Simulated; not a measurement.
**1T-SbTeI monolayer in a perpendicular field**

Wanted: the out-of-plane response of the 1T-SbTeI monolayer. A positive field points along +c.

Calculated with an electronic-structure code; plane-wave DFT, PBE-D3(BJ), built-in PAW (set soft_1); PAW set soft_1, in the first sound run; inputs show where later runs differ.

### Step 1. Set-up

The cell holds 3 atoms: 1 I, 1 Sb and 1 Te. Cell: a = 4.277 Å, b = 4.277 Å, c = 37.227 Å, α = 90.0°, β = 90.0°, γ = 120.0°. Vacuum lies along c.

Structure file:

```cif
data_structure
_symmetry_space_group_name_H-M 'P 1'
_symmetry_Int_Tables_number 1
_cell_length_a 4.2772
_cell_length_b 4.2772
_cell_length_c 37.2274
_cell_angle_alpha 90.000
_cell_angle_beta 90.000
_cell_angle_gamma 120.000
_cell_volume 589.82
loop_
_atom_site_label
_atom_site_type_symbol
_atom_site_fract_x
_atom_site_fract_y
_atom_site_fract_z
_atom_site_occupancy
I1 I 0.66667 0.33333 0.45800 1
Sb2 Sb 0.00000 0.00000 0.50184 1
Te3 Te 0.33333 0.66667 0.54200 1
```

### Step 2. Relaxation

The starting cell is a guess, so the in-plane lattice and the atoms are relaxed first, with the slab cut off from its images along the normal.

Contents of input.yaml:

```yaml
crystal:
  lattice:
    - [4.27725, 0.0, 0.0]
    - [-2.138625, 3.7042071583, 0.0]
    - [0.0, 0.0, 37.2274305558]
  atoms:
    - { symbol: I, position: [0.6666666667, 0.3333333333, 0.4579956163] }
    - { symbol: Sb, position: [0.0, 0.0, 0.5018373409] }
    - { symbol: Te, position: [0.3333333333, 0.6666666667, 0.5420043837] }
  periodic: [true, true, false]
kpoints:
  mp_grid: { grid: [12, 12, 1] }
hamiltonian:
  xc: pbe
  dispersion: d3bj
  pseudopotentials: { kind: paw, paw: { folder: soft_1 } }
scf:
  occupations: { method: fermi_dirac, width: 0.05 }
  convergence: { dr2_threshold: 1.0e-09 }
relax:
  f_tol: 0.004
  max_steps: 90
  cell: {}
output:
  write_potential: true
  write_density: true
  volumetric_format: npy
```

The run is started by

```bash
dft run input.yaml --threads 4 --pin off --max-ram 6144MiB --backend cpu --events-out ev --progress --plain --runs-dir out
```

Numbers of over 12 decimals in the logs are rounded to 6 here.

Output:

```text
Warning: relax.cell: scf.convergence.dr2_threshold = 1e-9 eV is looser than the 1.74085177931e-10 eV advised for a relaxation that steers and ends on the stress (1e-10 eV for each atom of the cell: 3, times the square of relax.cell.stress_2d_tol = 0.05 N/m over 13.1 Å (the atoms' height at the walk's start and 5 Å past either face), 3.809e-2 GPa, over a crystal's default 0.05). What an SCF threshold leaves in a stress goes as its square root, and in the free energy as the threshold itself, and one threshold admits the most on a small cell: [figures from the program's tests cut] Set scf.convergence.dr2_threshold to 1.74085177931e-10 eV or tighter. [rest of the remark cut]
Engine: dft, x86_64-unknown-linux-gnu
Pseudopotentials: kind: paw
Pseudopotential: I, paw, valence charge 17, recommended cutoff 420 eV (normal), soft_1/I.paw
Pseudopotential: Sb, paw, valence charge 15, recommended cutoff 420 eV (normal), soft_1/Sb.paw
Pseudopotential: Te, paw, valence charge 16, recommended cutoff 420 eV (normal), soft_1/Te.paw
Functional definition: PBE
  parameter kappa = 0.804
  parameter beta = 0.066725
  exchange = pbe_x(kappa = kappa, mu = beta*pi^2/3)
  correlation = pbe_c(beta = beta)
Crystal: 3 atoms, lattice volume = 589.825 Å³
Basis set: ecut = 420 eV, 11495 PW (Γ), exchange–correlation on 60×60×500 points (8 copies of the dense FFT grid, shifted against one another)
Bands: 29, of which v1, the nominal top of the filled ones, is band 24 counted from 1 (23 counted from 0)
Symmetry: 6 space group operations
Space group: P3m1 (ITA 156), of the structure as read, at distance tolerance 8.4e-5 Å
k-points: 19 of 144 (time reversal used)
Non-local potential: I, projectors of the file, l = 0: 2, l = 1: 2, l = 2: 2, l = 3: 1
Non-local potential: Sb, projectors of the file, l = 0: 2, l = 1: 2, l = 2: 2, l = 3: 1
Non-local potential: Te, projectors of the file, l = 0: 2, l = 1: 2, l = 2: 2, l = 3: 1
PAW form: soft (Blöchl's): semilocal exchange-correlation on the pseudo side does not see the compensation charge
PAW one-centre angular grid: I, 590 points (default); XC on 64 Gauss nodes
PAW one-centre angular grid: Sb, 590 points (default); XC on 64 Gauss nodes
PAW one-centre angular grid: Te, 590 points (default); XC on 64 Gauss nodes
Initial density: superposition of atomic densities (neutral atoms: chi_scale 0, normalization atom)
Initial wavefunctions: pseudopotential atomic-orbital guess
Functional: x = pbe(κ = 0.804, μ = 0.219515), c = pbe(β = 0.066725)
iter 1 solved again at ethr=1.13e-3 eV; its pass at ethr=3.10e-3 eV (dr2=5.40e-1 eV) is discarded
SCF iter   1: F=—  HF=-20978.790900 eV  |F-HF|=—  |Δ(HF+E_count)|=         —  Δρ=6.78e-3  dr2=5.34e-1  ethr=1.13e-3  ⟨swp⟩=1.9  Hψ=5108  notcnv=0
preconditioner: auto → Resta (q_TF=auto, 1.796 Å⁻¹)  ε∞=1.5  [insulator: Δε(μ)=0.853 eV  Ē_g=9.213 eV  σ=0.050 eV  W_gap=1.00  n_scr=62 (ndim 8)  ℏωp=6.5 eV  f_vac=0.803  D(μ)=0.00/eV (n_scr^D=0)  ε∞_Penn≈1.5  vacuum switching on, ρ_ref=6.2e-3 e/Å³]
SCF iter   2: F=—  HF=-20978.814504 eV  |F-HF|=—  |Δ(HF+E_count)|=   2.36e-2  Δρ=4.55e-3  dr2=1.25e0  ethr=1.11e-3  ⟨swp⟩=5.1  Hψ=1501  notcnv=0  defer=9
SCF iter   3: F=—  HF=-20978.764159 eV  |F-HF|=—  |Δ(HF+E_count)|=   5.03e-2  Δρ=3.60e-3  dr2=6.95e-1  ethr=1.11e-3  ⟨swp⟩=4.9  Hψ=1265  notcnv=0  defer=15
SCF iter   4: F=—  HF=-20978.713863 eV  |F-HF|=—  |Δ(HF+E_count)|=   5.03e-2  Δρ=1.98e-3  dr2=1.02e-1  ethr=1.11e-3  ⟨swp⟩=3.3  Hψ=856  notcnv=0  defer=15
SCF iter   5: F=—  HF=-20978.705895 eV  |F-HF|=—  |Δ(HF+E_count)|=   7.97e-3  Δρ=6.04e-4  dr2=5.28e-3  ethr=2.12e-4  ⟨swp⟩=3.5  Hψ=865  notcnv=0  defer=15
SCF iter   6: F=—  HF=-20978.705844 eV  |F-HF|=—  |Δ(HF+E_count)|=   5.06e-5  Δρ=1.35e-4  dr2=1.53e-4  ethr=1.10e-5  ⟨swp⟩=2.0  Hψ=660  notcnv=0  defer=15
SCF iter   7: F=—  HF=-20978.705871 eV  |F-HF|=—  |Δ(HF+E_count)|=   2.70e-5  Δρ=2.05e-5  dr2=3.48e-6  ethr=3.18e-7  ⟨swp⟩=3.5  Hψ=902  notcnv=0  defer=15
SCF iter   8: F=—  HF=-20978.705722 eV  |F-HF|=—  |Δ(HF+E_count)|=   1.49e-4  Δρ=4.97e-6  dr2=1.04e-7  ethr=7.24e-9  ⟨swp⟩=3.4  Hψ=1145  notcnv=0  defer=15
SCF iter   9: F=—  HF=-20978.705722 eV  |F-HF|=—  |Δ(HF+E_count)|=   1.28e-7  Δρ=1.26e-6  dr2=9.67e-9  ethr=2.17e-10  ⟨swp⟩=3.1  Hψ=1150  notcnv=0  defer=15
SCF iter  10: F=-20978.705722 eV  HF=-20978.705722 eV  |F-HF|=3.42e-10  |Δ(HF+E_count)|=   3.40e-9  Δρ=3.41e-7  dr2=4.91e-10  ethr=2.08e-12  ⟨swp⟩=10.1  Hψ=4532  notcnv=0
SCF 1 converged in 10 iterations: F = -20978.705722 eV  dr2 = 4.91e-10
  greatest PAW one-centre occupation: 0.999 electrons in one spin orbital (limit 2), on the I atom at site 0 (counted from 0), in its partial waves of l = 2
relax step   1: F+E_penalty+E_count = -20978.70572173 eV  Δ(F+E_penalty+E_count) = +0.000e0 eV  max|allowed force component| = 2.017e0 eV/Å  Δτ_max = 0.0000 Å  P = +3.927 N/m  Ω = 589.825 Å³  fix = [c, alpha, beta]  reactions: c +0.000 N/m  (10 SCF iters, accepted)
Crystal: 3 atoms, lattice volume = 595.016 Å³
Basis set: ecut = 420 eV, 11567 PW (Γ), exchange–correlation on 60×60×500 points (8 copies of the dense FFT grid, shifted against one another)
Initial density: handed on by an earlier stage of this run
Initial wavefunctions: those handed on with the density
iter 1 solved again at ethr=3.17e-4 eV; its pass at ethr=3.10e-3 eV (dr2=1.52e-1 eV) is discarded
SCF iter   1: F=—  HF=-20979.167397 eV  |F-HF|=—  |Δ(HF+E_count)|=         —  Δρ=2.26e-3  dr2=1.56e-1  ethr=3.17e-4  ⟨swp⟩=2.5  Hψ=4219  notcnv=0
preconditioner: auto → Resta (q_TF=auto, 1.793 Å⁻¹)  ε∞=1.5  [insulator: Δε(μ)=1.052 eV  Ē_g=8.772 eV  σ=0.050 eV  W_gap=1.00  n_scr=62 (ndim 8)  ℏωp=6.5 eV  f_vac=0.795  D(μ)=0.00/eV (n_scr^D=0)  ε∞_Penn≈1.5  vacuum switching on, ρ_ref=5.6e-3 e/Å³]
SCF iter   2: F=—  HF=-20979.255984 eV  |F-HF|=—  |Δ(HF+E_count)|=   8.86e-2  Δρ=3.71e-3  dr2=1.36e0  ethr=3.17e-4  ⟨swp⟩=5.7  Hψ=1682  notcnv=0  defer=12  recentre
SCF iter   3: F=—  HF=-20979.155517 eV  |F-HF|=—  |Δ(HF+E_count)|=   1.00e-1  Δρ=1.50e-3  dr2=3.62e-2  ethr=3.17e-4  ⟨swp⟩=5.3  Hψ=1219  notcnv=0  defer=12
SCF iter   4: F=—  HF=-20979.151921 eV  |F-HF|=—  |Δ(HF+E_count)|=   3.60e-3  Δρ=6.02e-4  dr2=1.21e-3  ethr=7.55e-5  ⟨swp⟩=2.5  Hψ=863  notcnv=0  defer=13
SCF iter   5: F=—  HF=-20979.152059 eV  |F-HF|=—  |Δ(HF+E_count)|=   1.37e-4  Δρ=1.23e-4  dr2=6.78e-5  ethr=2.52e-6  ⟨swp⟩=3.2  Hψ=849  notcnv=0  defer=13
SCF iter   6: F=—  HF=-20979.152064 eV  |F-HF|=—  |Δ(HF+E_count)|=   5.48e-6  Δρ=3.02e-5  dr2=7.67e-6  ethr=1.41e-7  ⟨swp⟩=3.5  Hψ=1189  notcnv=0  defer=13
[...]
SCF iter   5: F=—  HF=-20979.204219 eV  |F-HF|=—  |Δ(HF+E_count)|=   8.64e-5  Δρ=1.24e-4  dr2=1.20e-4  ethr=1.90e-6  ⟨swp⟩=3.1  Hψ=809  notcnv=0  defer=7
SCF iter   6: F=—  HF=-20979.204230 eV  |F-HF|=—  |Δ(HF+E_count)|=   1.12e-5  Δρ=3.77e-5  dr2=3.80e-5  ethr=2.50e-7  ⟨swp⟩=3.3  Hψ=1010  notcnv=0  defer=7
SCF iter   7: F=—  HF=-20979.204224 eV  |F-HF|=—  |Δ(HF+E_count)|=   5.88e-6  Δρ=8.72e-6  dr2=8.58e-7  ethr=7.92e-8  ⟨swp⟩=2.2  Hψ=731  notcnv=0  defer=7
SCF iter   8: F=—  HF=-20979.204068 eV  |F-HF|=—  |Δ(HF+E_count)|=   1.56e-4  Δρ=3.01e-6  dr2=6.35e-8  ethr=1.79e-9  ⟨swp⟩=2.8  Hψ=899  notcnv=0  defer=7
SCF iter   9: F=—  HF=-20979.204068 eV  |F-HF|=—  |Δ(HF+E_count)|=   6.80e-8  Δρ=7.20e-7  dr2=5.24e-9  ethr=1.32e-10  ⟨swp⟩=3.6  Hψ=1117  notcnv=0  defer=7
SCF iter  10: F=-20979.204068 eV  HF=-20979.204068 eV  |F-HF|=8.69e-10  |Δ(HF+E_count)|=   4.31e-9  Δρ=1.81e-7  dr2=2.13e-10  ethr=2.08e-12  ⟨swp⟩=11.7  Hψ=3906  notcnv=0
SCF 3 converged in 10 iterations: F = -20979.204068 eV  dr2 = 2.13e-10
relax step   3: F+E_penalty+E_count = -20979.20406818 eV  Δ(F+E_penalty+E_count) = -5.215e-2 eV  max|allowed force component| = 2.757e-1 eV/Å  Δτ_max = 0.1738 Å  P = -0.863 N/m  Ω = 591.452 Å³  energy of the carried Pulay correction = -3.453e-5 eV  fix = [c, alpha, beta]  reactions: c -0.000 N/m  (10 SCF iters, accepted)
[...]
relax step   4: F+E_penalty+E_count = -20979.21720038 eV  Δ(F+E_penalty+E_count) = -1.313e-2 eV  max|allowed force component| = 4.520e-2 eV/Å  Δτ_max = 0.0376 Å  P = -0.331 N/m  Ω = 587.786 Å³  energy of the carried Pulay correction = +4.338e-5 eV  fix = [c, alpha, beta]  reactions: c -0.000 N/m  (8 SCF iters, accepted)
[...]
relax step   5: F+E_penalty+E_count = -20979.21887048 eV  Δ(F+E_penalty+E_count) = -1.670e-3 eV  max|allowed force component| = 1.767e-2 eV/Å  Δτ_max = 0.0002 Å  P = -0.107 N/m  Ω = 583.528 Å³  energy of the carried Pulay correction = +1.345e-4 eV  fix = [c, alpha, beta]  reactions: c -0.000 N/m  (8 SCF iters, accepted)
[...]
relax step   6: F+E_penalty+E_count = -20979.21937695 eV  Δ(F+E_penalty+E_count) = -5.065e-4 eV  max|allowed force component| = 9.679e-3 eV/Å  Δτ_max = 0.0070 Å  P = +0.002 N/m  Ω = 580.203 Å³  energy of the carried Pulay correction = +2.061e-4 eV  fix = [c, alpha, beta]  reactions: c +0.000 N/m  (9 SCF iters, accepted)
[...]
relax step   7: F+E_penalty+E_count = -20979.21940640 eV  Δ(F+E_penalty+E_count) = -2.945e-5 eV  max|allowed force component| = 2.405e-3 eV/Å  Δτ_max = 0.0024 Å  P = -0.003 N/m  Ω = 579.796 Å³  energy of the carried Pulay correction = +2.149e-4 eV  fix = [c, alpha, beta]  reactions: c -0.000 N/m  (7 SCF iters, accepted)
Initial wavefunctions: pseudopotential atomic-orbital guess (no wavefunctions were taken with the density)
iter 1 solved again at ethr=2.43e-6 eV; its pass at ethr=3.10e-3 eV (dr2=1.17e-3 eV) is discarded
SCF iter   1: F=—  HF=-20979.219358 eV  |F-HF|=—  |Δ(HF+E_count)|=         —  Δρ=8.43e-6  dr2=1.99e-7  ethr=2.43e-6  ⟨swp⟩=5.1  Hψ=5955  notcnv=0
eigensolver tolerance schedule: the retry pair's looser diagonalisation over-reported the residual by 5850.82 of it (diagonalisation noise at an unbounded share of the residual, at the tolerance the schedule requests for it); recorded, not acted on — ethr = c·dr2/N_el stays at c = 1.0e-1
preconditioner: auto → Resta (q_TF=auto, 1.801 Å⁻¹)  ε∞=1.6  [insulator: Δε(μ)=1.266 eV  Ē_g=8.590 eV  σ=0.050 eV  W_gap=1.00  n_scr=62 (ndim 8)  ℏωp=6.5 eV  f_vac=0.789  D(μ)=0.00/eV (n_scr^D=0)  ε∞_Penn≈1.6  vacuum switching on, ρ_ref=5.4e-3 e/Å³]
SCF iter   2: F=—  HF=-20979.219212 eV  |F-HF|=—  |Δ(HF+E_count)|=   1.46e-4  Δρ=3.49e-6  dr2=1.52e-7  ethr=4.15e-10  ⟨swp⟩=4.9  Hψ=1744  notcnv=0
SCF iter   3: F=—  HF=-20979.219212 eV  |F-HF|=—  |Δ(HF+E_count)|=   1.21e-8  Δρ=2.58e-6  dr2=3.47e-7  ethr=3.17e-10  ⟨swp⟩=2.9  Hψ=874  notcnv=0
SCF iter   4: F=—  HF=-20979.219212 eV  |F-HF|=—  |Δ(HF+E_count)|=   2.12e-8  Δρ=1.48e-6  dr2=4.54e-9  ethr=3.17e-10  ⟨swp⟩=1.5  Hψ=580  notcnv=0
SCF iter   5: F=—  HF=-20979.219212 eV  |F-HF|=—  |Δ(HF+E_count)|=   4.69e-9  Δρ=7.77e-7  dr2=1.62e-9  ethr=9.46e-12  ⟨swp⟩=3.7  Hψ=1191  notcnv=0
SCF iter   6: F=-20979.219212 eV  HF=-20979.219212 eV  |F-HF|=5.82e-11  |Δ(HF+E_count)|=   1.45e-9  Δρ=3.48e-7  dr2=3.04e-10  ethr=2.08e-12  ⟨swp⟩=17.0  Hψ=4282  notcnv=0
SCF 8 converged in 6 iterations: F = -20979.219212 eV  dr2 = 3.04e-10
relax step   8: F+E_penalty+E_count = -20979.21921197 eV  Δ(F+E_penalty+E_count) = +1.944e-4 eV  max|allowed force component| = 2.384e-3 eV/Å  Δτ_max = 0.0000 Å  P = -0.004 N/m  Ω = 579.796 Å³  fix = [c, alpha, beta]  reactions: c -0.000 N/m  stress off target by 4.16e-3 N/m on what of the cell is left free  SCF on the basis re-selected at this cell (its energy is not comparable with the rows above)  (6 SCF iters)
basis re-selected at this cell: Δ(F+E_penalty+E_count) = +1.944e-4 eV, ΔP = -0.001 N/m vs the last step (what re-selecting the basis moved, of the pressure what is left beyond the Pulay correction that the steps carried, after the strain that the cell walked since its last selection, with what the two solves' SCF thresholds leave and, on support functions, any second-order correction that the steps lacked; it is no m [...]
SCF converged after 6 iterations
Free energy (F): -20979.219212 eV
Harris-Foulkes:  -20979.219212 eV  (|F-HF|=5.82e-11)
Internal energy: -20979.219212 eV  (E = F + TS)
E sigma→0 (E₀):  -20979.219212 eV
Entropy (-TS):   -0.000000 eV (-0.000 meV/atom)
Fermi energy:    -4.624941 eV
--- Per-component energies (eV) ---
  E_band       = -1442.278097
  E_kinetic    = 491.569886
  E_local      = -104823.842718  (includes V_loc(G=0)·N_el)
  E_nonlocal   = 567.931908
  E_hartree    = 51849.356687
  E_xc         = -329.450779
  E_vxc        = -303.614815  (∫ρ·V_xc dr)
  E_paw        = -13993.580714  (= ΣΔE_a)
  E_vpaw       = -1073.034622  (= ΣTr[D̂ρ^β])
  E_aug_tail   = -0.002259  (compensation charges beyond the density's cutoff)
  E_ewald      = 45259.651748
  E_disp       = -0.852971  (pairwise vdW)
  E_smearing   = -0.000000  (= −TS)
  E_closure    = 0.000000  (closes the sum)
  Σ components = -20979.219212   (vs F -20979.219212, Δ=0.00e0)
--- Forces (eV/Å), atoms counted from 1 ---
  atom   1  I      0.00000000     0.00000000    -0.00063661
  atom   2  Sb    -0.00000000     0.00000000     0.00238451
  atom   3  Te     0.00000000    -0.00000000    -0.00174548
  max |Σ_I F_I| component: 2.42e-6 eV/Å
--- 2D stress c σ (N/m, compression-positive) ---
       -0.004158      -0.000000      -0.000000
       -0.000000      -0.004158      -0.000000
       -0.000000      -0.000000      -0.000000
  P = ½ c Tr σ = -0.0042 N/m
--- Band table (eV; the first three rows and the last of 19) ---
  k-point 0: bands = [... 20 lower, -6.6999, -6.0958, -6.0958, -5.8289, -4.0470, -3.4883, -3.4883, -0.7560, ... 1 higher]
  k-point 1: bands = [... 20 lower, -6.8610, -6.4497, -6.0803, -5.4753, -3.8078, -3.4094, -3.3747, -0.6603, ... 1 higher]
  k-point 2: bands = [... 20 lower, -7.1923, -6.9007, -6.1156, -5.3692, -3.7172, -3.1091, -2.8095, -0.4698, ... 1 higher]
  k-point 18: bands = [... 20 lower, -8.8902, -7.0403, -6.9014, -5.9886, -2.9198, -2.4094, -2.0619, 1.2339, ... 1 higher]
  the weakly bound empty levels are not read free of the cell's end (no_gap_told)
--- Relaxed structure (7 steps of the walk, 7 accepted, 1 SCFs on fresh bases) ---
  F+E_penalty+E_count = -20979.21921197 eV   max|allowed force component| = 2.384e-3 eV/Å   (the final SCF, on the basis selected at the relaxed cell)
  cell:  # Å, volume = 579.7960 Å³
    - [4.240731, 0, 0]
    - [-2.120366, 3.672581, 0]
    - [0, 0, 37.2274305558]
  atoms:
    - { symbol: I, position: [0.666667, 0.333333, 0.448763] }
    - { symbol: Sb, position: [1.791388008871045e-18, 0, 0.503691] }
    - { symbol: Te, position: [0.333333, 0.666667, 0.549383] }
```

The job ended after 97 s (4 threads of Intel Xeon Platinum 8259CL at 2.50GHz (Skylake/Cascade Lake), shared host; peak memory 1.1 GiB).

Step by step:

```
step  energy less that of the first step (eV)  largest force component (eV/Å)  volume (Å³)
   1                                   0.0000                          2.0171       589.82
   2                                  -0.4462                          0.6888       595.02
   3                                  -0.4983                          0.2757       591.45
   4                                  -0.5115                          0.0452       587.79
   5                                  -0.5131                          0.0177       583.53
   6                                  -0.5137                          0.0097       580.20
   7                                  -0.5137                          0.0024       579.80
  8*                                  -0.5135                          0.0024       579.80
```

Relaxation steps marked * repeat the geometry before them on a plane-wave basis chosen anew for their cell, so energy and pressure can jump there.

Forces are held to the 6 operations that the run works with; a distortion that breaks them can't arise in this run.

```
cell as run  before  after  change
      a (Å)   4.277  4.241  -0.9 %
      b (Å)   4.277  4.241  -0.9 %
```

The atoms that moved most (Å, along periodic axes as changes of fractional coordinates times the final cell, across vacuum about the mean position):

```
atom     dx     dy      dz  length
  I1  0.000  0.000  -0.344   0.344
 Te3  0.000  0.000   0.275   0.275
 Sb2  0.000  0.000   0.069   0.069
```

Final coordinates:

```xyz
3
Lattice="4.2407 0.0000 0.0000 -2.1204 3.6726 0.0000 0.0000 0.0000 37.2274" Properties=species:S:1:pos:R:3
I     2.1204    1.2242   16.7063
Sb    0.0000    0.0000   18.7511
Te    0.0000    2.4484   20.4521
```

The lattice constant a goes from 4.277 to 4.241 Å.

[end of part 1 of 3]

[Logs are printed without paths, hosts, clocks, repeated set-up lines and the standing remarks that a program may print on its own settings, such as how far it seeks lower states.]

[Hosts, paths, dates, database ids (printed as entryN), source tags and the programs' standing remarks are cut or masked in the printed files.]

[Maps of the electrostatic potential energy from the program leave out the sawtooth potential of an applied field or a dipole correction, so their vacuum need not be flat; planar profiles and work functions include it.]
